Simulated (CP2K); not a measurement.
# NEXAFS of acrylamide from linear-response TDDFT, part 2 of 2

Aim: the absorption lines of gas-phase acrylamide (O K edge), atom by atom, and how they depend on functional, basis and the core-level correction.

CP2K 2026.2; core excitations of acrylamide by linear-response TDDFT with core-valence separation.

So far. Step 4 (GW2X correction, O K edge): Against PBEh(45%) in aug-cc-pVDZ, the leading line moves by +4.65 eV, to 531.62 eV. Step 5 (Another functional, O K edge): Against PBEh(45%) in aug-cc-pVDZ, the leading line moves by -8.24 eV, to 518.73 eV; the strength of O5's goes from 0.0304 to 0.0202. The next line of O5 over the strength cut lies 3.22 eV higher, against 4.17.

## Step 6: Another basis, O K edge

Level of this step: core excitations by linear-response TDDFT with core-valence separation, all-electron GAPW, PBEh(45%) (CP2K).

Changed: basis from aug-cc-pVDZ to pc-2.

File run.inp:

```
&GLOBAL
  PROJECT mol
  RUN_TYPE ENERGY
  PRINT_LEVEL LOW
  PREFERRED_DIAG_LIBRARY SCALAPACK
&END GLOBAL
&FORCE_EVAL
  &DFT
    BASIS_SET_FILE_NAME EMSL_BASIS_SETS
    POTENTIAL_FILE_NAME POTENTIAL
    AUTO_BASIS RI_XAS MEDIUM
    CHARGE 0
    &MGRID
      CUTOFF 300
      REL_CUTOFF 50
      NGRIDS 5
    &END MGRID
    &QS
      METHOD GAPW
    &END QS
    &POISSON
      PERIODIC NONE
      PSOLVER WAVELET
    &END POISSON
    &SCF
      SCF_GUESS ATOMIC
      EPS_SCF 1.0E-07
      MAX_SCF 60
    &END SCF
    &XC
      &XC_FUNCTIONAL
        &HYB_GGA_XC_PBEH
          _BETA 0.45
        &END HYB_GGA_XC_PBEH
      &END XC_FUNCTIONAL
      &HF
        FRACTION 0.45
        &MEMORY
          MAX_MEMORY 3600
        &END MEMORY
      &END HF
    &END XC
    &XAS_TDP
      &DONOR_STATES
        DEFINE_EXCITED BY_INDEX
        ATOM_LIST 5
        STATE_TYPES 1s
        N_SEARCH 5
        LOCALIZE
      &END DONOR_STATES
      TAMM_DANCOFF T
      N_EXCITED 30
      GRID O 150 200
      &KERNEL
        RI_REGION 3
        &XC_FUNCTIONAL
          &HYB_GGA_XC_PBEH
            _BETA 0.45
          &END HYB_GGA_XC_PBEH
        &END XC_FUNCTIONAL
        &EXACT_EXCHANGE
          FRACTION 0.45
        &END EXACT_EXCHANGE
      &END KERNEL
    &END XAS_TDP
    &LOCALIZE
    &END LOCALIZE
  &END DFT
  &SUBSYS
    &CELL
      ABC 14 14 14
      PERIODIC NONE
    &END CELL
    &TOPOLOGY
      &CENTER_COORDINATES
      &END CENTER_COORDINATES
    &END TOPOLOGY
    &COORD
      C    -1.774975   -0.219609    0.375075
      C    -0.567916   -0.407812   -0.167141
      C     0.588799    0.462787    0.208917
      N     1.769234    0.138795   -0.419055
      O     0.509843    1.394337    1.017454
      H    -1.920454    0.579671    1.102974
      H    -2.625964   -0.845085    0.108602
      H    -0.400572   -1.202734   -0.898703
      H     1.832524   -0.601481   -1.106126
      H     2.589481    0.701132   -0.221996
    &END COORD
    &KIND C
      BASIS_SET pc-2
      POTENTIAL ALL
    &END KIND
    &KIND N
      BASIS_SET pc-2
      POTENTIAL ALL
    &END KIND
    &KIND O
      BASIS_SET pc-2
      POTENTIAL ALL
    &END KIND
    &KIND H
      BASIS_SET pc-2
      POTENTIAL ALL
    &END KIND
  &END SUBSYS
&END FORCE_EVAL
```

The run is started by

```bash
$ OMP_NUM_THREADS=2 cp2k.psmp -i run.inp -o run.out
```

Numbers of over 12 decimals in the logs are rounded to 6 here.

The program printed:

```text
 [... SCF ...]
 Total energy:                                              -247.122973
 [...]
  # Start of calculations for donor state of type 1s for atom   5 of kind O
    The following localized MO(s) have been associated with the donor state(s)
    based on the overlap with the components of a minimal STO basis:
                                             Spin   MO index     overlap(sum)
                                                1          1          0.99913
    The next best overlap for spin 1 is 0.00000 for MO with index    1
    Mulliken population analysis retricted to the associated MO(s) yields:
                                                  Spin  MO index     charge
                                                     1         1      1.000
    Calculations done:
    First singlet XAS excitation energy (eV):                526.361420
  !===========================================================================!
  !     End of TDDFPT driven X-rays absorption spectroscopy calculations      !
  !===========================================================================!
 ENERGY| Total FORCE_EVAL ( QS ) energy [hartree]           -247.122973
```

The job ended after 74 s (2 threads of Arm Neoverse V2, shared host; peak memory 2.5 GiB).

Against PBEh(45%) in aug-cc-pVDZ, the leading line moves by -0.61 eV, to 526.36 eV; the strength of O5's goes from 0.0304 to 0.0320. The next line of O5 over the strength cut lies 4.05 eV higher, against 4.17.

```csv
atom,energy (eV),states,"strength, one atom"
O5 (bonded to C),526.36,1,0.0320
,530.41,1,0.0018
,530.71,1,0.0078
,531.22,1,0.0045
```

## Step 7: Full TDDFT, O K edge

Changed: the Tamm–Dancoff approximation dropped. The orbitals of the earlier run with this functional and basis are copied in, so most of the SCF is skipped.

File run.inp:

```
&GLOBAL
  PROJECT mol
  RUN_TYPE ENERGY
  PRINT_LEVEL LOW
  PREFERRED_DIAG_LIBRARY SCALAPACK
&END GLOBAL
&FORCE_EVAL
  &DFT
    BASIS_SET_FILE_NAME EMSL_BASIS_SETS
    POTENTIAL_FILE_NAME POTENTIAL
    AUTO_BASIS RI_XAS MEDIUM
    CHARGE 0
    &MGRID
      CUTOFF 300
      REL_CUTOFF 50
      NGRIDS 5
    &END MGRID
    &QS
      METHOD GAPW
    &END QS
    &POISSON
      PERIODIC NONE
      PSOLVER WAVELET
    &END POISSON
    &SCF
      SCF_GUESS RESTART
      EPS_SCF 1.0E-07
      MAX_SCF 60
    &END SCF
    &XC
      &XC_FUNCTIONAL
        &HYB_GGA_XC_PBEH
          _BETA 0.45
        &END HYB_GGA_XC_PBEH
      &END XC_FUNCTIONAL
      &HF
        FRACTION 0.45
        &MEMORY
          MAX_MEMORY 3600
        &END MEMORY
      &END HF
    &END XC
    &XAS_TDP
      &DONOR_STATES
        DEFINE_EXCITED BY_INDEX
        ATOM_LIST 5
        STATE_TYPES 1s
        N_SEARCH 5
        LOCALIZE
      &END DONOR_STATES
      TAMM_DANCOFF F
      N_EXCITED 30
      GRID O 150 200
      &KERNEL
        RI_REGION 3
        &XC_FUNCTIONAL
          &HYB_GGA_XC_PBEH
            _BETA 0.45
          &END HYB_GGA_XC_PBEH
        &END XC_FUNCTIONAL
        &EXACT_EXCHANGE
          FRACTION 0.45
        &END EXACT_EXCHANGE
      &END KERNEL
    &END XAS_TDP
    &LOCALIZE
    &END LOCALIZE
  &END DFT
  &SUBSYS
    &CELL
      ABC 14 14 14
      PERIODIC NONE
    &END CELL
    &TOPOLOGY
      &CENTER_COORDINATES
      &END CENTER_COORDINATES
    &END TOPOLOGY
    &COORD
      C    -1.774975   -0.219609    0.375075
      C    -0.567916   -0.407812   -0.167141
      C     0.588799    0.462787    0.208917
      N     1.769234    0.138795   -0.419055
      O     0.509843    1.394337    1.017454
      H    -1.920454    0.579671    1.102974
      H    -2.625964   -0.845085    0.108602
      H    -0.400572   -1.202734   -0.898703
      H     1.832524   -0.601481   -1.106126
      H     2.589481    0.701132   -0.221996
    &END COORD
    &KIND C
      BASIS_SET aug-cc-pVDZ
      POTENTIAL ALL
    &END KIND
    &KIND N
      BASIS_SET aug-cc-pVDZ
      POTENTIAL ALL
    &END KIND
    &KIND O
      BASIS_SET aug-cc-pVDZ
      POTENTIAL ALL
    &END KIND
    &KIND H
      BASIS_SET aug-cc-pVDZ
      POTENTIAL ALL
    &END KIND
  &END SUBSYS
&END FORCE_EVAL
```

The program printed:

```text
 [... SCF ...]
 Total energy:                                              -247.061809
 [...]
  # Start of calculations for donor state of type 1s for atom   5 of kind O
    The following localized MO(s) have been associated with the donor state(s)
    based on the overlap with the components of a minimal STO basis:
                                             Spin   MO index     overlap(sum)
                                                1          1          0.99568
    The next best overlap for spin 1 is 0.00000 for MO with index    1
    Mulliken population analysis retricted to the associated MO(s) yields:
                                                  Spin  MO index     charge
                                                     1         1      0.996
    Calculations done:
    First singlet XAS excitation energy (eV):                526.971063
  !===========================================================================!
  !     End of TDDFPT driven X-rays absorption spectroscopy calculations      !
  !===========================================================================!
 ENERGY| Total FORCE_EVAL ( QS ) energy [hartree]           -247.061809
```

Wall time 16 s (2 threads); peak memory 1.8 GiB; 26 s of CPU time.

Against PBEh(45%) in aug-cc-pVDZ, the leading lines stay where they were.

## Step 8: The O K edge level by level

```csv
level,exact exchange (%),O5 (eV)
PBE0,25,518.73
PBEh(45%),45,526.97
PBEh(45%) + GW2X,45,531.62
```

Leading lines.

## Step 9: Outcome

```yaml
o_1s_ionisation_energy_pbeh_45_gw2x: O5 536.72 eV
o_k_edge_leading_lines_pbeh_45_gw2x: O5 531.62 eV
```

In words: At the O K edge the leading line of O5 moves from 518.7 eV (PBE0) to 527.0 eV (PBEh(45%)); with GW2X it lies at 531.6 eV (PBEh(45%)). Lines are vertical, at one geometry, with no vibrational structure. GW2X ionisation energies and lines can be off by 1 to 2 eV either way, and a good line position may hide errors that cancel. These values hold no scalar relativity, about 0.4 eV for O 1s. Rydberg lines, and the discretised continuum above threshold, depend on the basis and the box.

[Banner, clock and machine lines of the logs are left out without a mark of their own.]

[Logs are printed without paths, hosts, clocks, repeated set-up lines and the standing remarks that a program may print on its own settings, such as how far it seeks lower states.]

[Hosts, paths, dates, database ids (printed as entryN), source tags and the programs' standing remarks are cut or masked in the printed files.]
